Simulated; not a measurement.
## Simulated STM of Cu(100)-(3x1)-Si surface alloy

What would an STM show on Cu(100)-(3x1)-Si surface alloy at several biases?

Main program and level: unnamed code; plane-wave DFT, PBE-D3(BJ), built-in PAW, in the first sound run; inputs show where later runs differ.

Most raw output is cut from this account.

### Step 1. The structure

The cell holds 12 atoms: 11 Cu and 1 Si. Cell: a = 7.658 Å, b = 2.553 Å, c = 22.715 Å, α = 90.0°, β = 90.0°, γ = 90.0°. Vacuum lies along c.

### Step 2. Relaxation

The structure is relaxed first, because levels and dipoles at a surface follow the positions of the outer atoms.

Input file input.yaml:

```yaml
crystal:
  lattice:
    - [7.6579664403, 0.0, 0.0]
    - [0.0, 2.5526554801, 0.0]
    - [0.0, 0.0, 22.715]
  atoms:
    - { symbol: Cu, position: [0.16666667, 0.5, 0.3742020691] }
    - { symbol: Cu, position: [0.5, 0.5, 0.3742020691] }
    - { symbol: Cu, position: [0.83333333, 0.5, 0.3742020691] }
    - { symbol: Cu, position: [0.0, 0.0, 0.4536649791] }
    - { symbol: Cu, position: [0.33333333, 0.0, 0.4536649791] }
    - { symbol: Cu, position: [0.66666667, 0.0, 0.4536649791] }
    - { symbol: Cu, position: [0.16666667, 0.5, 0.5331278891] }
    - { symbol: Cu, position: [0.5, 0.5, 0.5331278891] }
    - { symbol: Cu, position: [0.83333333, 0.5, 0.5331278891] }
    - { symbol: Cu, position: [0.0, 0.0, 0.612590799] }
    - { symbol: Cu, position: [0.33333333, 0.0, 0.612590799] }
    - { symbol: Si, position: [0.66666667, 0.0, 0.6257979309] }
kpoints:
  mp_grid: { grid: [4, 11, 1] }
hamiltonian:
  xc: pbe
  dispersion: d3bj
scf:
  occupations: { method: fermi_dirac, width: 0.1 }
  convergence: { dr2_threshold: 1.0e-08 }
efield:
  axis: 3
  dipole_correction: true
  ramp_position: 0.97
  ramp_width: 0.06
relax:
  f_tol: 0.015
  max_steps: 90
  constraints: [{ sites: [0, 1, 2, 3, 4, 5] }]
output:
  write_potential: true
  write_density: true
  volumetric_format: npy
```

The run is started by

```sh
$ dft run input.yaml --threads 4 --pin off --max-ram 6144MiB --backend cpu --events-out ev --progress --plain --runs-dir out
```

Run time: 5.1 min. Hardware: 4 threads of Arm Neoverse N1, shared host; peak memory 1.8 GiB; 20 min of CPU time.

The steps of the relaxation:

```
step  energy less that of the first step (eV)  largest force component (eV/Å)
   1                                   0.0000                          0.8609
   2                                  -0.1409                          0.4835
   3                                  -0.1798                          0.1481
   4                                  -0.1831                          0.0311
   5                                  -0.1833                          0.0041
```

Forces are held to the 4 operations that the run works with; a distortion that breaks them can't arise in this run.

The atoms that moved most (Å):

```
atom      dx     dy      dz  length
Si12   0.000  0.000  -0.358   0.358
Cu11   0.018  0.000  -0.057   0.060
Cu10  -0.018  0.000  -0.057   0.060
 Cu8   0.007  0.000  -0.022   0.023
 Cu9  -0.007  0.000  -0.022   0.023
```

Final coordinates:

```cif
data_structure
_symmetry_space_group_name_H-M 'P 1'
_symmetry_Int_Tables_number 1
_cell_length_a 7.6580
_cell_length_b 2.5527
_cell_length_c 22.7150
_cell_angle_alpha 90.000
_cell_angle_beta 90.000
_cell_angle_gamma 90.000
_cell_volume 444.04
loop_
_atom_site_label
_atom_site_type_symbol
_atom_site_fract_x
_atom_site_fract_y
_atom_site_fract_z
_atom_site_occupancy
Cu1 Cu 0.16667 0.50000 0.37420 1
Cu2 Cu 0.50000 0.50000 0.37420 1
Cu3 Cu 0.83333 0.50000 0.37420 1
Cu4 Cu 0.00000 0.00000 0.45366 1
Cu5 Cu 0.33333 0.00000 0.45366 1
Cu6 Cu 0.66667 0.00000 0.45366 1
Cu7 Cu 0.16667 0.50000 0.53310 1
Cu8 Cu 0.50086 0.50000 0.53215 1
Cu9 Cu 0.83248 0.50000 0.53215 1
Cu10 Cu 0.99768 0.00000 0.61008 1
Cu11 Cu 0.33565 0.00000 0.61008 1
Si12 Si 0.66667 0.00000 0.61003 1
```

Numbers from this step:

- energy at zero smearing: -73514.1292 eV
- work function, upper face: 4.642 eV
- work function, lower face: 4.544 eV
- dipole along the normal: -0.01054 e·Å
- step between the vacuum levels: 0.09756 eV

The relaxation took 5 steps and lowered the energy by 0.18 eV; the largest force on the free atoms ends at 0.0041 eV/Å.

The work function of the upper face is 4.64 eV.

### Step 3. Images and spectra

This step: plane-wave DFT, PBE-D3(BJ), built-in PAW; Tersoff-Hamann images.

In the Tersoff-Hamann model the current follows the density of the states between the Fermi level and the bias, at the tip's place. That density is a faint tail, so the mesh is dense, empty bands are added and converged tightly, and narrow windows give the spectrum.

Input file input.yaml:

```yaml
crystal:
  lattice:
    - [7.6579664403, 0.0, 0.0]
    - [0.0, 2.5526554801, 0.0]
    - [0.0, 0.0, 22.715]
  atoms:
    - { symbol: Cu, position: [0.1666666667, 0.5, 0.3742020691] }
    - { symbol: Cu, position: [0.5000000017, 0.5, 0.3742020691] }
    - { symbol: Cu, position: [0.8333333317, 0.5, 0.3742020691] }
    - { symbol: Cu, position: [1.7e-09, 0.0, 0.4536649791] }
    - { symbol: Cu, position: [0.3333333317, 0.0, 0.4536649791] }
    - { symbol: Cu, position: [0.6666666667, 0.0, 0.4536649791] }
    - { symbol: Cu, position: [0.1666666667, 0.5, 0.5331021369] }
    - { symbol: Cu, position: [0.5008570273, 0.5, 0.5321465766] }
    - { symbol: Cu, position: [0.832476306, 0.5, 0.5321465766] }
    - { symbol: Cu, position: [-0.0023171491, 0.0, 0.610081586] }
    - { symbol: Cu, position: [0.3356504824, 0.0, 0.610081586] }
    - { symbol: Si, position: [0.6666666667, 0.0, 0.6100331714] }
kpoints:
  mp_grid: { grid: [8, 24, 1] }
hamiltonian:
  xc: pbe
  dispersion: d3bj
scf:
  occupations: { method: fermi_dirac, width: 0.05 }
  convergence: { dr2_threshold: 1.0e-09 }
  n_extra_bands: 25
efield:
  axis: 3
  dipole_correction: true
  ramp_position: 0.97
  ramp_width: 0.06
output:
  band_densities:
    - { e_range: [-0.2, 0] }
    - { e_range: [-0.7, 0] }
    - { e_range: [-1.5, 0] }
    - { e_range: [0, 0.2] }
    - { e_range: [0, 0.7] }
    - { e_range: [0, 1.5] }
    - { e_range: [-2.0, -1.8] }
    - { e_range: [-1.8, -1.6] }
    - { e_range: [-1.6, -1.4] }
    - { e_range: [-1.4, -1.2] }
    - { e_range: [-1.2, -1.0] }
    - { e_range: [-1.0, -0.8] }
    - { e_range: [-0.8, -0.6] }
    - { e_range: [-0.6, -0.4] }
    - { e_range: [-0.4, -0.2] }
    - { e_range: [0.2, 0.4] }
    - { e_range: [0.4, 0.6] }
    - { e_range: [0.6, 0.8] }
    - { e_range: [0.8, 1.0] }
    - { e_range: [1.0, 1.2] }
    - { e_range: [1.2, 1.4] }
    - { e_range: [1.4, 1.6] }
    - { e_range: [1.6, 1.8] }
    - { e_range: [1.8, 2.0] }
  band_residual_tolerance: 0.0001
  dos: { projected: true, e_range: [-5, 4] }
  write_potential: true
  write_density: true
  volumetric_format: npy
```

Elapsed: 6.5 min, on 4 threads; peak memory 4.1 GiB.

Numbers from this step:

```
energy at zero smearing        : -73514.1603 eV
work function, upper face      : 4.630 eV
work function, lower face      : 4.538 eV
dipole along the normal        : -0.009937 e·Å
decay constant at -0.2 V       : 1.173 Å⁻¹
decay constant at -0.7 V       : 1.174 Å⁻¹
decay constant at -1.5 V       : 1.206 Å⁻¹
decay constant at +0.2 V       : 1.181 Å⁻¹
decay constant at +0.7 V       : 1.120 Å⁻¹
decay constant at +1.5 V       : 1.051 Å⁻¹
step between the vacuum levels : 0.09197 eV
```

Tip height over the top atom over a1 and a2. Constant current at the density 3.734e-06 e/Å^3, sample bias +0.2 V.

Ten even steps from '0' (3.97 Å) to '9' (4.08 Å):
```
111100111112345789998754321
111100111112235689998653221
111000011111234678887643211
110000001111224567776542211
000000000001123456665432110
000000000000012345554321000
000000000000011344444311000
000000000000001234443210000
000000000000001233433210000
000000000000001234443210000
000000000000011344444311000
000000000000012345554321000
000000000001123456665432110
110000001111224567776542211
111000011111234678887643211
111100111112235689998653221
111100111112345789998754321
111100111112345789998754321
```
Columns: a1 from 0 to 0.963; rows upwards: a2 from 0 to 0.944.

Tip height over the top atom over a1 and a2. Constant current at the density 2.978e-05 e/Å^3, sample bias +0.7 V.

Ten even steps from '_' (3.84 Å) to '@' (4.14 Å):
```
##%%@@@@@@@@@@@@%%##**++==--::::::::::::::::::--==++**
##%%@@@@@@@@@@@@%%##**++----::::..........::::----++**
##%%@@@@@@@@@@@@%%##**++--::::..............::::--++**
##%%@@@@@@@@@@@@%%##**++--::..................::--++**
##%%@@@@@@@@@@@@%%##**==--::........__........::--==**
##%%@@@@@@@@@@@@%%##**==--::..______________..::--==**
##%%@@@@@@@@@@@@%%##**==--::..______________..::--==**
##%%@@@@@@@@@@@@%%##**==--::..______________..::--==**
##%%@@@@@@@@@@@@%%##**==--....______________....--==**
##%%@@@@@@@@@@@@%%##**==--::..______________..::--==**
##%%@@@@@@@@@@@@%%##**==--::..______________..::--==**
##%%@@@@@@@@@@@@%%##**==--::..______________..::--==**
##%%@@@@@@@@@@@@%%##**==--::........__........::--==**
##%%@@@@@@@@@@@@%%##**++--::..................::--++**
##%%@@@@@@@@@@@@%%##**++--::::..............::::--++**
##%%@@@@@@@@@@@@%%##**++----::::..........::::----++**
##%%@@@@@@@@@@@@%%##**++==--::::::::::::::::::--==++**
##%%@@@@@@@@@@@@%%##**++==--::::::::::::::::::--==++**
```
Columns: a1 from 0 to 0.963; rows upwards: a2 from 0 to 0.944.

Tip height over the top atom over a1 and a2. Constant current at the density 1.902e-03 e/Å^3, sample bias +1.5 V.

Ten even steps from '0' (2.29 Å) to '9' (2.61 Å):
```
999999999986555678887655568
899999999876544577877544567
899999999876544567776544567
899999999876433456665433467
889999998875322345554322357
789999998765321234443212356
788888888764210123332101246
788888888764200012221000246
788888888764200012221000246
788888888764200012221000246
788888888764210123332101246
789999998765321234443212356
889999998875322345554322357
899999999876433456665433467
899999999876544567776544567
899999999876544577877544567
999999999986555678887655568
999999999986555678887655568
```
Columns: a1 from 0 to 0.963; rows upwards: a2 from 0 to 0.944.

Tip height over the top atom over a1 and a2. Constant current at the density 2.123e-05 e/Å^3, sample bias -0.7 V.

Values in Å, 12 rows by 16 columns, each cell a mean:
```
4.008 4.029 4.042 4.041 4.028 4.006 3.981 3.974 3.988 4.016 4.036 4.034 4.015 3.986 3.974 3.982
4.006 4.028 4.040 4.040 4.026 4.004 3.979 3.971 3.984 4.011 4.030 4.029 4.010 3.982 3.971 3.980
4.003 4.025 4.038 4.037 4.023 4.000 3.974 3.964 3.976 4.001 4.020 4.019 4.000 3.974 3.964 3.975
4.000 4.023 4.036 4.035 4.021 3.998 3.971 3.959 3.968 3.992 4.011 4.010 3.991 3.966 3.959 3.972
3.998 4.021 4.034 4.033 4.019 3.995 3.967 3.953 3.961 3.984 4.002 4.001 3.983 3.959 3.953 3.968
3.996 4.020 4.033 4.033 4.018 3.994 3.965 3.951 3.958 3.981 3.999 3.998 3.980 3.957 3.951 3.966
3.997 4.021 4.033 4.033 4.019 3.995 3.966 3.952 3.960 3.982 4.001 4.000 3.981 3.958 3.952 3.967
3.999 4.022 4.035 4.034 4.020 3.997 3.969 3.956 3.965 3.988 4.007 4.006 3.987 3.963 3.956 3.970
4.002 4.024 4.037 4.037 4.023 4.000 3.974 3.963 3.974 3.999 4.018 4.017 3.998 3.972 3.963 3.975
4.005 4.027 4.039 4.039 4.025 4.003 3.977 3.968 3.981 4.007 4.027 4.025 4.006 3.979 3.968 3.978
4.007 4.029 4.041 4.041 4.027 4.005 3.981 3.974 3.988 4.015 4.035 4.033 4.014 3.985 3.973 3.982
4.008 4.030 4.042 4.042 4.028 4.006 3.982 3.975 3.990 4.017 4.037 4.036 4.016 3.987 3.975 3.983
```
Columns: a1 from 0 to 0.963; rows upwards: a2 from 0 to 0.944.

Density over a1 and a2. Constant height 4 Å over the top atom, sample bias -0.7 V.

Ten even steps from '_' (1.89 × 1e-5 e/Å³) to '@' (2.35 × 1e-5 e/Å³):
```
++**%%@@@@@@@@%%**++--::::::==++##@@@@@@##++==::::::--
++**%%@@@@@@@@%%**++--::..::--++##%%@@%%##++--::..::--
==**%%@@@@@@@@%%**==--::..::--++**%%%%%%**++--::..::--
==**##%%@@@@%%##**==--......::==**######**==::......--
==**##%%@@@@%%##**==::..__..::--++**##**++--::..__..::
==++##%%@@@@%%##++==::..____..--==++**++==--..____..::
==++##%%%%%%%%##++==::______..::==++++++==::..______::
--++##%%%%%%%%##++--::________::--==++==--::________::
--++##%%%%%%%%##++--::________::--==++==--::________::
--++##%%%%%%%%##++--::________::--==++==--::________::
==++##%%%%%%%%##++==::______..::==++++++==::..______::
==++##%%@@@@%%##++==::..____..--==++**++==--..____..::
==**##%%@@@@%%##**==::..__..::--++**##**++--::..__..::
==**##%%@@@@%%##**==--......::==**######**==::......--
==**%%@@@@@@@@%%**==--::..::--++**%%%%%%**++--::..::--
++**%%@@@@@@@@%%**++--::..::--++##%%@@%%##++--::..::--
++**%%@@@@@@@@%%**++--::::::==++##@@@@@@##++==::::::--
++**%%@@@@@@@@%%**++--::::::==**##@@@@@@##**==::::::--
```
Columns: a1 from 0 to 0.963; rows upwards: a2 from 0 to 0.944.

The local density of states 4 A over the top atom by energy, zero at the Fermi level; values in e/(Å³ eV):

```
energy (eV)  mean over the cell  over Si (atom 12)  over Cu (atom 10)
      -1.90              1.4e-5             8.6e-6             1.8e-5
      -1.70              1.2e-5             7.8e-6             1.5e-5
      -1.50              1.3e-5             1.6e-5             1.1e-5
      -1.30              9.6e-6             1.1e-5             9.4e-6
      -1.10              8.7e-6             1.1e-5             8.3e-6
      -0.90              2.0e-5             1.7e-5             2.2e-5
      -0.70              2.4e-5             3.1e-5             2.1e-5
      -0.50              3.1e-5             3.7e-5             3.0e-5
      -0.30              3.2e-5             3.3e-5             3.3e-5
      -0.10              3.2e-5             3.7e-5             3.2e-5
       0.10              1.9e-5             2.3e-5             1.8e-5
       0.30              5.1e-5             3.0e-5             6.5e-5
       0.50              5.6e-5             4.3e-5             6.5e-5
       0.70              5.0e-5             4.1e-5             5.6e-5
       0.90              2.8e-5             2.7e-5             3.1e-5
       1.10              5.5e-5             4.2e-5             6.3e-5
       1.30              1.0e-4             4.2e-5             1.4e-4
       1.50              1.3e-4             8.8e-5             1.5e-4
       1.70              1.9e-4             1.4e-4             2.2e-4
       1.90              1.7e-4             1.3e-4             1.9e-4
```

States from 0 to 0.7 eV. Planar mean of the window's density against height over the top atom:

```
height over the top atom (Å)  planar mean of the window's density (e/Å³)
                        1.50                                     0.00598
                        1.75                                     0.00372
                        2.00                                     0.00225
                        2.25                                     0.00134
                        2.50                                      7.9e-4
                        2.75                                      4.6e-4
                        3.00                                      2.7e-4
                        3.25                                      1.6e-4
                        3.50                                      9.1e-5
                        3.75                                      5.2e-5
                        4.00                                      3.0e-5
                        4.25                                      1.7e-5
                        4.50                                      9.6e-6
                        4.75                                      5.4e-6
                        5.00                                      3.1e-6
                        5.25                                      1.7e-6
                        5.50                                      9.8e-7
                        5.75                                      5.5e-7
                        6.00                                      3.1e-7
                        6.25                                      1.7e-7
                        6.50                                      9.8e-8
                        6.75                                      5.5e-8
                        7.00                                      3.1e-8
```

Projected DOS per atom over height of the atomic layer and energy from the Fermi level. Layers: Cu3 Cu3 Cu3 Cu2Si from below.

Ten even steps from '_' (0.07 states/eV) to '@' (5.38 states/eV), each cell a mean:
```
________
________
________
________
________
________
________
________
________
________
________
________
..______
@@++--::
@@**++##
@@**++**
++==++++
--**##--
--====::
..====..
..--==..
__..::__
```
Columns: height of the atomic layer (Å) from 8.5 to 13.9; rows upwards: energy from the Fermi level (eV) from -4.97 to 3.92.

Band density in the ca plane at fractional y = 0.000, with atoms of Cu and Si within 0.2 Å of it.

Values in units of 1e-2 Å⁻³, 11 rows by 16 columns, each cell a mean:
```
0.0 0.0 0.2 0.3 0.3 2.5 0.4 0.3 1.7 2.1 0.2 0.0 0.0 0.0 0.0 0.0
0.0 0.0 0.2 0.4 0.3 0.3 0.4 0.4 0.5 0.6 0.2 0.0 0.0 0.0 0.0 0.0
0.0 0.0 0.2 0.4 0.3 0.8 0.4 0.4 0.8 1.5 0.5 0.0 0.0 0.0 0.0 0.0
0.0 0.0 0.2 0.3 0.5 7.0 0.5 0.3 0.4 1.5 0.7 0.1 0.0 0.0 0.0 0.0
0.0 0.0 0.2 0.4 0.3 0.9 0.4 0.4 0.8 1.5 0.5 0.0 0.0 0.0 0.0 0.0
0.0 0.0 0.2 0.4 0.3 0.3 0.4 0.4 0.5 0.6 0.2 0.0 0.0 0.0 0.0 0.0
0.0 0.0 0.2 0.3 0.3 2.2 0.4 0.3 1.6 1.9 0.2 0.0 0.0 0.0 0.0 0.0
0.0 0.0 0.1 0.3 0.4 5.0 0.4 0.2 3.1 3.3 0.2 0.0 0.0 0.0 0.0 0.0
0.0 0.0 0.2 0.4 0.3 0.4 0.3 0.3 0.5 0.6 0.2 0.0 0.0 0.0 0.0 0.0
0.0 0.0 0.2 0.4 0.3 0.3 0.3 0.3 0.5 0.6 0.2 0.0 0.0 0.0 0.0 0.0
0.0 0.0 0.1 0.3 0.4 4.7 0.4 0.2 3.0 3.1 0.2 0.0 0.0 0.0 0.0 0.0
```
Columns run along c (16.0 Å, from fractional 0.22 to 0.92 of the cell), rows up along a (7.7 Å). Atoms in or near the plane, at fractional coordinates: Cu at (0.45, 0.00), Cu at (0.45, 0.33), Cu at (0.45, 0.67), Cu at (0.61, 0.00), Cu at (0.61, 0.34), Si at (0.61, 0.67).

Band density in the ca plane at fractional y = 0.000, with atoms of Cu and Si within 0.2 Å of it.

Ten steps, logarithmic in the rise over the least value, from '0' (0.00 Å⁻³) to '9' (0.43 Å⁻³), each cell a mean:
```
00000011222225884322212588432100000000000000
00000112222223443222222354321100000000000000
00000112222222222222222233321100000000000000
00000122332222222222223334332100000000000000
00000122332222332222223445543110000000000000
00000122222224664322233444553210000000000000
00000112222226995322233324554210000000000000
00000112222225885322233334554210000000000000
00000122222223443222233445543210000000000000
00000122332222222222223344432100000000000000
00000122332222222222222333322100000000000000
00000112222222322222222233321100000000000000
00000112222224663222222476432100000000000000
00000011222225995322212699532100000000000000
00000011222224884322222687432100000000000000
00000011222222443222222454332100000000000000
00000012222222222222222333332100000000000000
00000012222221222222222333322100000000000000
00000012222222232222222344332100000000000000
00000011222223664222222576432100000000000000
00000011222225995322212698532100000000000000
```
Columns run along c (16.0 Å, from fractional 0.22 to 0.92 of the cell), rows up along a (7.7 Å). Atoms in or near the plane, at fractional coordinates: Cu at (0.45, 0.00), Cu at (0.45, 0.33), Cu at (0.45, 0.67), Cu at (0.61, 0.00), Cu at (0.61, 0.34), Si at (0.61, 0.67).

Band density in the ca plane at fractional y = 0.000, with atoms of Cu and Si within 0.2 Å of it.

Ten steps, logarithmic in the rise over the least value, from '0' (0.0 Å⁻³) to '9' (1.6 Å⁻³), each cell a mean:
```
00000001111115884211112587421000000000000000
00000011111113442111111344211000000000000000
00000011221111111111111122211000000000000000
00000011221111111111112222221000000000000000
00000011121112332111122333331100000000000000
00000011111114774211123323432100000000000000
00000011111126995211123212442100000000000000
00000011111125885211123223442100000000000000
00000011111113443111122333432100000000000000
00000011221111111111112233321000000000000000
00000011222111111111111122211000000000000000
00000011111112222111111233211000000000000000
00000011111114664211111476321000000000000000
00000001111116995211112698421000000000000000
00000001111115884211112587421000000000000000
00000011111112443111112344321000000000000000
00000011121111111111111222211000000000000000
00000011122111111111111222211000000000000000
00000011111112222111111233221000000000000000
00000001111114664211112466321000000000000000
00000001111116995211112698421000000000000000
```
Columns run along c (16.0 Å, from fractional 0.22 to 0.92 of the cell), rows up along a (7.7 Å). Atoms in or near the plane, at fractional coordinates: Cu at (0.45, 0.00), Cu at (0.45, 0.33), Cu at (0.45, 0.67), Cu at (0.61, 0.00), Cu at (0.61, 0.34), Si at (0.61, 0.67).

By hand: a state at energy E under a flat barrier decays with κ = 0.512 √(barrier in eV) Å⁻¹. For the window at +0.2 V the mean barrier is 4.63 − (+0.10) = 4.53 eV, so κ = 1.09 Å⁻¹ for states at the zone centre; the fit gives 1.18 Å⁻¹. It is larger, as for states with momentum along the surface, which decay faster.

Over the biases and setpoints the corrugation runs from 0.092 to 0.42 Å.

(Continued in part 2 of 2.)

[Logs are printed without paths, hosts, clocks, repeated set-up lines and the standing remarks that a program may print on its own settings, such as how far it seeks lower states.]

[Hosts, paths, dates, database ids (printed as entryN), source tags and the programs' standing remarks are cut or masked in the printed files.]
